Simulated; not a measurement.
# 1T-SnS2 monolayer in a perpendicular field, part 2 of 2

What dipole does a perpendicular field induce in the 1T-SnS2 monolayer, and does the gap follow? A positive field points along +c.

Plane-wave DFT, PBE-D3(BJ), built-in PAW.

So far. Step 2 (Relaxation): The lattice constant a goes from 3.700 to 3.666 Å.

## Step 3: Atoms held, field 0

A sawtooth potential applies the field, turning back in the middle of the vacuum. With the dipole correction the typed value is the field outside the slab. The induced dipole is small, so the SCF threshold is tight.

The cell differs from the one that the last finished run ended in (c 34.615 → 20.968 Å).

The input, input.yaml:

```yaml
crystal:
  lattice:
    - [3.6657057189, 0.0, 0.0]
    - [-1.8328528594, 3.1745942753, 0.0]
    - [0.0, 0.0, 20.9675605438]
  atoms:
    - { symbol: S, position: [0.6666666667, 0.3333333333, 0.4292344825] }
    - { symbol: Sn, position: [0.0, 0.0, 0.5] }
    - { symbol: S, position: [0.3333333333, 0.6666666667, 0.5707655175] }
kpoints:
  mp_grid: { grid: [18, 18, 1] }
  band_path:
    path: [[0, 0, 0], [0.5, 0, 0], [0.33333333, 0.33333333, 0], [0, 0, 0]]
    npoints: 16
hamiltonian:
  xc: pbe
  dispersion: d3bj
scf:
  occupations: { method: fermi_dirac, width: 0.02585 }
  convergence: { dr2_threshold: 1.0e-10 }
efield:
  axis: 3
  dipole_correction: true
  ramp_position: 0.97
  ramp_width: 0.06
  amplitude: 0
output:
  dos: { projected: true, e_range: [-6, 5] }
  write_potential: true
  write_density: true
  volumetric_format: npy
  elf: true
```

On the command line:

```sh
$ dft run input.yaml --threads 2 --pin off --max-ram 3072MiB --backend cpu --events-out ev --progress --plain --runs-dir out
```

Numbers of over 12 decimals in the logs are rounded to 6 here.

Log:

```text
[...]
Crystal: 3 atoms, lattice volume = 244.002 Å³
Basis set: ecut = 420 eV, 4739 PW (Γ)
Bands: 17, of which v1, the nominal top of the filled ones, is band 13 counted from 1 (12 counted from 0)
Symmetry: 6 space group operations
k-points: 37 of 324 (time reversal used)
[...]
SCF iter   1: F=—  HF=-7830.168185 eV  |F-HF|=—  |Δ(HF+E_count)|=         —  Δρ=9.37e-4  dr2=4.61e-3  ethr=1.77e-3  p=0.000 e·Å  D=3.43e-14 V/Å  ΔV_dip=-0.00 eV  dr2_dipole=2.70e-11  V_vac-E_F(+/−)=5.73/5.73 eV  ⟨swp⟩=10.1  Hψ=4764  notcnv=0
efield: sawtooth ramp at fractional position 0.9700 (set: `efield.ramp_position`, or a place that a band, a saddle search or an elastic batch's reference lends), width 0.0600; the density the first Hamiltonian is built on has a dipole p = 0.000 e·Å; the dipole correction subtracts the counter field D = 3.43e-14 V/Å, which shifts the + side's vacuum level by -0.00 eV against the − side's; the planar-averaged density in the ramp window peaks in size at 3.6e-6 e/Å³
[...]
SCF iter   2: F=—  HF=-7830.166811 eV  |F-HF|=—  |Δ(HF+E_count)|=   1.37e-3  Δρ=5.07e-4  dr2=1.45e-3  ethr=1.77e-5  p=0.000 e·Å  D=3.16e-6 V/Å  ΔV_dip=-0.00 eV  dr2_dipole=2.80e-11  V_vac-E_F(+/−)=5.91/5.91 eV  ⟨swp⟩=2.9  Hψ=1521  notcnv=0
[...]
SCF iter  10: F=-7830.167568 eV  HF=-7830.167568 eV  |F-HF|=9.64e-11  |Δ(HF+E_count)|=  4.79e-10  Δρ=1.02e-7  dr2=1.54e-11  ethr=1.00e-12  p=0.000 e·Å  D=7.44e-8 V/Å  ΔV_dip=-0.00 eV  dr2_dipole=9.94e-14  V_vac-E_F(+/−)=5.97/5.97 eV  ⟨swp⟩=3.9  Hψ=1841  notcnv=0
SCF 1 converged in 10 iterations: F = -7830.167568 eV  dr2 = 1.54e-11
[...]
NSCF: frozen V_eff on 49 k-points
efield: sawtooth ramp at fractional position 0.9700 (kept from the solve that this one continues, or follows in the run), width 0.0600; the density the first Hamiltonian is built on has a dipole p = 0.000 e·Å; the dipole correction subtracts the counter field D = 7.44e-8 V/Å, which shifts the + side's vacuum level by -0.00 eV against the − side's; the planar-averaged density in the ramp window peaks in size at 5.7e-8 e/Å³
WARN: The output density's exchange-correlation potential varies sharply where the density is thin. Do not read a vacuum level from v_tot or v_xc, or from such a field of the output density. On a cell that repeats whose density bears no net charge and no dipole along the vacuum's axis use v_es (v_loc + v_h of the components); under efield.dipole_correction with no amplitude use v_es + v_field, which holds any externa [...]
SCF converged after 10 iterations
Free energy (F): -7830.167568 eV
[...]
Internal energy: -7830.167568 eV  (E = F + TS)
E sigma→0 (E₀):  -7830.167568 eV
Fermi energy:    -2.314507 eV
Dipole field:    D = -0.000000 V/Å  (p = -0.000000 e·Å, saw-weighted, corrected)
Work function:   Φ+ = 5.9656 eV   Φ− = 5.9656 eV
Levels:          The Fermi level and band energies are counted from a zero that moves with the ramp; work functions are not
[...]
--- Band table (eV; the first three rows and the last of 37) ---
  k-point 0: bands = [... 9 lower, -3.5839, -3.5839, -3.2070, -3.2070, -0.6875, 0.7420, 2.3448, 2.3448]
  k-point 1: bands = [... 9 lower, -3.8582, -3.6975, -3.3390, -3.1652, -0.5338, 0.9411, 2.2541, 2.4231]
  k-point 2: bands = [... 9 lower, -3.9413, -3.9111, -3.7103, -3.1209, -0.2570, 1.3390, 2.2009, 2.6352]
  k-point 36: bands = [... 9 lower, -6.6469, -6.2391, -3.7654, -3.7654, -0.4570, 3.0078, 3.0078, 4.4263]
```

Wall time 3.8 s (2 threads of AMD EPYC 9R45, shared host); peak memory 0.56 GiB.

This step gave:

| Item | Value |
| --- | --- |
| gap on the k-mesh | 1.576 eV |
| dipole along the normal | -4.17e-7 e·Å |
| gap along the path | 1.572 eV |
| smallest direct gap along the path | 1.832 eV |
| ionisation energy, upper face | 6.768 eV |
| electron affinity, upper face | 5.196 eV |
| gap, the smaller of path and mesh | 1.572 eV |

Running mean over a fixed 2.8 Å (it still follows the layers) of the planar mean; the ramp of the sawtooth is left out. Table of electron's electrostatic potential energy less the Fermi level by z:

```tsv
z (Å)	electron's electrostatic potential energy less the Fermi level (eV)
2.91	5.97
3.35	5.97
3.79	5.97
4.08	5.97
4.51	5.97
4.95	5.96
5.39	5.96
5.82	5.95
6.12	5.92
6.55	5.80
6.99	5.32
7.43	4.01
7.86	2.27
8.30	0.479
8.59	-0.645
9.03	-1.99
9.46	-3.08
9.90	-3.99
10.34	-4.28
10.63	-4.28
11.07	-3.99
11.50	-3.08
11.94	-1.99
12.38	-0.645
12.67	0.479
13.10	2.27
13.54	4.01
13.98	5.32
14.42	5.80
14.85	5.92
15.14	5.95
15.58	5.96
16.02	5.96
16.45	5.97
16.89	5.97
17.18	5.97
17.62	5.97
18.06	5.97
```

The density of states has structure finer than the step of the table below, so its rows give means over 0.25 eV, whole bins alone (the curve runs from -6 to 2.74 eV). Peaks (eV: height): -5.720: 2.25, -2.830: 5.12, -1.590: 7.95, -1.310: 16.3, -1.120: 9.71, 1.860: 3.27.

Density of states against energy, zero at the Fermi level of the run, which the smearing sets inside the gap; means over each step:

```tsv
energy (eV)	density of states (states/eV a cell)
-5.75	0.928
-5.50	0
-5.25	0
-5.00	1.17
-4.75	1.78
-4.50	1.66
-4.25	1.18
-4.00	1.28
-3.75	1.54
-3.50	1.75
-3.25	2.03
-3.00	2.95
-2.75	2.72
-2.50	1.46
-2.25	1.16
-2.00	1.02
-1.75	2.68
-1.50	4.83
-1.25	6.09
-1.00	3.89
-0.75	0.552
-0.50	0
-0.25	0
0.00	0
0.25	0
0.50	0
0.75	0.200
1.00	0.734
1.25	0.878
1.50	1.12
1.75	2.22
2.00	1.81
2.25	0.732
2.50	0
```

Projected DOS per atom over height of the atomic layer and energy from the Fermi level. Layers: S Sn S from below.

Ten even steps from '0' (0.00 states/eV) to '9' (2.40 states/eV), each cell a mean:
```
000
121
232
111
000
000
000
000
000
909
909
303
101
313
424
212
212
111
222
111
000
111
```
Columns: height of the atomic layer (Å) from 9 to 12.0; rows upwards: energy from the Fermi level (eV) from -5.96 to 2.68.

The electronic bands at the labelled points (eV, zero at the Fermi level of the run, which the smearing sets inside the gap):

```tsv
point	band 10	band 11	band 12	band 13	band 14	band 15	band 16	band 17
Γ	-1.27	-1.27	-0.89	-0.89	1.63	3.06	4.66	4.66
halfway	-2.50	-2.34	-1.42	-0.87	1.79	4.12	5.39	5.62
M	-3.01	-2.82	-1.31	-1.06	0.77	3.98	5.51	5.54
halfway	-3.81	-3.12	-1.52	-1.27	1.52	4.99	5.38	5.86
K	-4.33	-3.92	-1.45	-1.45	1.86	5.32	5.32	6.74
halfway	-3.45	-2.07	-1.61	-1.14	2.09	4.78	5.13	5.54
Γ	-1.27	-1.27	-0.89	-0.89	1.63	3.06	4.66	4.66
```

The electronic bands as a text plot (rows in eV, shown from -7.7 to 4.7 only):

```
    4.4 |++++++     ++         +++                     ++++++++++
    3.9 |    +++++++  +++++++++                           +++
    3.4 | +++                                                +++
    2.9 |+                                                      +
    2.3 |    ++++                                     ++++++
    1.8 |++++    ++++               ++++++++++++++++++      +++++
    1.3 |            ++++        +++
    0.8 |                ++++++++
    0.3 |
   -0.2 |
   -0.7 |***************                                    *****
   -1.2 |****   *************************************************
   -1.8 |*******                   *****  ***********************
   -2.3 |    ** *****                              ***    ***
   -2.8 |      *    ***************             ***    ***
   -3.3 |       ***            *** ***       ***    *****
   -3.8 |          *              *** *******  *******
   -4.3 |           ****             ********** ****
   -4.8 |               **************       ***
   -5.4 |
   -5.9 |**********                                    **********
   -6.4 |          ***                             ****
   -6.9 |             ***                       ***
   -7.4 |                ***********************
         Γ                   M           K                      Γ
```

Valence density in the ca plane at fractional y = 0.000, with atoms of Sn within 0.2 Å of it. It is the smooth field of the valence electrons, not physical close to the nuclei.

Ten steps, logarithmic in the rise over the least value, from '0' (0 e/Å³) to '9' (14 e/Å³), each cell a mean:
```
00000000000000000000124798631000000000000000
00000000000000000000113566421100000000000000
00000000000000000001122233222110000000000000
00000000000000000012222111222210000000000000
00000000000000000012222111222211000000000000
00000000000000000012222111222211000000000000
00000000000000000011222222222110000000000000
00000000000000000001122444321100000000000000
00000000000000000000123687521000000000000000
00000000000000000000124899631000000000000000
```
Columns run along c (16.0 Å, from fractional 0.08 to 0.85 of the cell), rows up along a (3.7 Å). Atoms in or near the plane, at fractional coordinates: Sn at (0.50, 0.00).

ELF in the ca plane at fractional y = 0.000, with atoms of Sn within 0.2 Å of it. It is the smooth field of the valence electrons, not physical close to the nuclei.

Ten even steps from '0' (0.00) to '9' (0.76), each cell a mean:
```
00000000000000000000123100232100000000000000
00000000000000000012333222333210000000000000
00000000000000001346664333356653200000000000
00000000000000013689986423589987420000000000
00000000000000024799997312589998631000000000
00000000000000014789997422589998521000000000
00000000000000002467875323478875310000000000
00000000000000000123443333345432100000000000
00000000000000000001233201232100000000000000
00000000000000000000123000232000000000000000
```
Columns run along c (16.0 Å, from fractional 0.08 to 0.85 of the cell), rows up along a (3.7 Å). Atoms in or near the plane, at fractional coordinates: Sn at (0.50, 0.00).

Electrostatic potential energy in the ca plane at fractional y = 0.000, with atoms of Sn within 0.2 Å of it. With pseudopotentials it is smooth inside the atoms' cores, unlike the true potential.

Ten even steps from '0' (-17 eV) to '9' (4 eV), each cell a mean:
```
99999999999999999998740699216899999999999999
99999999999999999998861021047899999999999999
99999999999999999998875211467889999999999999
99999999999999999987777666777789999999999999
99999999999999999987667777776679999999999999
99999999999999999987667777776789999999999999
99999999999999999998776544577889999999999999
99999999999999999998863000157899999999999999
99999999999999999999750376027899999999999999
99999999999999999998740899316899999999999999
```
Columns run along c (16.0 Å, from fractional 0.08 to 0.85 of the cell; values clipped at the 3rd and 97th percentile), rows up along a (3.7 Å). Atoms in or near the plane, at fractional coordinates: Sn at (0.50, 0.00).

The gap is 1.57 eV, with the valence edge 6.77 eV and the conduction edge 5.20 eV under the upper vacuum level.

## Step 4: Atoms held, field 0.1 V/Å

Edit input.yaml of step 3 so:

```diff
@@ -25,5 +25,4 @@
   ramp_width: 0.06
-  amplitude: 0
+  amplitude: 0.1
 output:
-  dos: { projected: true, e_range: [-6, 5] }
   write_potential: true
@@ -31,2 +30 @@
   volumetric_format: npy
-  elf: true
```

Log:

```text
[...]
Crystal: 3 atoms, lattice volume = 244.002 Å³
Basis set: ecut = 420 eV, 4739 PW (Γ)
Bands: 17, of which v1, the nominal top of the filled ones, is band 13 counted from 1 (12 counted from 0)
Symmetry: 6 space group operations
k-points: 37 of 324 (time reversal used)
[...]
--- Band table (eV; the first three rows and the last of 37) ---
  k-point 0: bands = [... 9 lower, -3.5845, -3.5845, -3.2072, -3.2072, -0.6882, 0.7416, 2.3444, 2.3444]
  k-point 1: bands = [... 9 lower, -3.8586, -3.6981, -3.3392, -3.1655, -0.5344, 0.9407, 2.2519, 2.4227]
  k-point 2: bands = [... 9 lower, -3.9418, -3.9115, -3.7106, -3.1212, -0.2576, 1.3385, 2.1974, 2.6348]
  k-point 36: bands = [... 9 lower, -6.6454, -6.2395, -3.7722, -3.7594, -0.4574, 3.0029, 3.0115, 4.4259]
[key lines of the parts left out:]
SCF converged after 12 iterations
Free energy (F): -7830.169106 eV
Fermi energy:    -2.314878 eV
Dipole field:    D = 0.022808 V/Å  (p = 0.030756 e·Å, saw-weighted, corrected)
```

The job ended after 4.1 s (2 threads; peak memory 0.54 GiB).

The dipole is 0.0308 e·Å, and the gap 1.572 eV.

## Step 5: Single point, field -0.1 V/Å

Edit input.yaml of step 4 so:

```diff
@@ -25,3 +25,3 @@
   ramp_width: 0.06
-  amplitude: 0.1
+  amplitude: -0.1
 output:
```

Log:

```text
[...]
Crystal: 3 atoms, lattice volume = 244.002 Å³
Basis set: ecut = 420 eV, 4739 PW (Γ)
Bands: 17, of which v1, the nominal top of the filled ones, is band 13 counted from 1 (12 counted from 0)
Symmetry: 6 space group operations
k-points: 37 of 324 (time reversal used)
[...]
--- Band table (eV; the first three rows and the last of 37) ---
  k-point 0: bands = [... 9 lower, -3.5845, -3.5845, -3.2072, -3.2072, -0.6882, 0.7416, 2.3444, 2.3444]
  k-point 1: bands = [... 9 lower, -3.8586, -3.6981, -3.3392, -3.1655, -0.5344, 0.9407, 2.2519, 2.4227]
  k-point 2: bands = [... 9 lower, -3.9418, -3.9115, -3.7106, -3.1212, -0.2576, 1.3385, 2.1974, 2.6348]
  k-point 36: bands = [... 9 lower, -6.6454, -6.2395, -3.7722, -3.7594, -0.4574, 3.0029, 3.0115, 4.4259]
[key lines of the parts left out:]
SCF converged after 12 iterations
Free energy (F): -7830.169106 eV
Fermi energy:    -2.314877 eV
Dipole field:    D = -0.022810 V/Å  (p = -0.030757 e·Å, saw-weighted, corrected)
```

Elapsed: 4.1 s, on 2 threads; peak memory 0.55 GiB.

The dipole is -0.0308 e·Å, and the gap 1.572 eV.

## Step 6: Response, atoms held

This step: plane-wave DFT, PBE-D3(BJ), built-in PAW; response to a field along the normal, atoms held.

The dipoles give the slope, and the difference of two potentials shows where the field is screened.

Numbers from this step:

```yaml
equivalent_conductor_thickness_p_eps_0ae: 4.782 Å
distance_between_the_outer_atoms: 2.968 Å
```

The dipole of the cell by applied field:

```tsv
applied field (V/Å)	dipole of the cell (e·Å)
-0.1000	-0.0308
0.0000	-4.2e-7
0.1000	0.0308
```

Local field over the applied field, running mean. From the potentials at -0.1 and 0.1 V/Å; running mean over 2.5 Å. Table of local field over applied field by z:

```tsv
z (Å)	local field over applied field
4.5	0.999
5.0	0.998
5.5	0.992
6.0	0.976
6.5	0.932
7.0	0.838
7.5	0.689
8.0	0.514
8.5	0.336
9.0	0.194
9.5	0.112
10.0	0.0769
10.5	0.0636
11.0	0.0785
11.5	0.115
12.0	0.201
12.5	0.346
13.0	0.525
13.5	0.700
14.0	0.846
14.5	0.936
15.0	0.977
15.5	0.993
16.0	0.998
16.5	0.999
```

Electrons, planar mean, per unit field. Table of induced electron density by z:

```tsv
z (Å)	induced electron density (e/Å³ per V/Å)
4.08	9.1e-7
4.51	2.8e-6
4.95	8.5e-6
5.39	2.5e-5
5.82	7.1e-5
6.26	1.9e-4
6.70	4.9e-4
7.13	0.00115
7.57	0.00237
8.01	0.00354
8.45	0.00269
8.88	0.00117
9.32	8.1e-4
9.76	-8.0e-4
10.19	-6.6e-4
10.78	6.6e-4
11.21	8.0e-4
11.65	-8.1e-4
12.09	-0.00117
12.52	-0.00269
12.96	-0.00354
13.40	-0.00237
13.83	-0.00115
14.27	-4.9e-4
14.71	-1.9e-4
15.14	-7.1e-5
15.58	-2.5e-5
16.02	-8.5e-6
16.45	-2.8e-6
16.89	-9.1e-7
```

The smaller of the gaps on the path and on the k-mesh, counted as 0 under 0.03 eV. The gap stays at 1.57 eV for applied field from -0.1 to 0.1 V/Å.

By hand: between -0.1 and 0.1 V/Å the dipole changes by 0.06151 e·Å, a slope of 0.3076 e·Å²/V. A perfect conductor of thickness t has p = ε₀AEt, so t = 180.95 × 0.3076 / 11.637 = 4.78 Å (e/ε₀ = 180.95 V·Å, A in Å²).

The induced dipole is that of a conductor 4.78 Å thick.

## Step 7: Summary of results

```yaml
gap_without_field: 1.57 eV
ionisation_energy_upper_face: 6.77 eV
electron_affinity_upper_face: 5.20 eV
equivalent_conductor_thickness_atoms_held: 4.78 Å
```

What this shows: The induced dipole equals that of a perfect conductor 4.78 Å thick, while the outer atoms lie 2.97 Å apart; an out-of-plane ε follows only once a thickness t is chosen, by 1 − 1/ε = 4.78 Å / t. The gap stays within 0.01 eV of 1.57 eV over the fields run, up to 0.1 V/Å in size. Semilocal functionals give gaps that are too small, and excitons are not included. Spin-orbit coupling is left out, which matters for the bands of elements this heavy.

[Logs are printed without paths, hosts, clocks, repeated set-up lines and the standing remarks that a program may print on its own settings, such as how far it seeks lower states.]

[Hosts, paths, dates, database ids (printed as entryN), source tags and the programs' standing remarks are cut or masked in the printed files.]

[Maps of the electrostatic potential energy from the program leave out the sawtooth potential of an applied field or a dipole correction, so their vacuum need not be flat; planar profiles and work functions include it.]

[The density of states shown here was stored with 400 of the rows of the run's finer table, so its peaks can read low, often by over a quarter, or be missed, and its means over a window can be off by a tenth or more.]
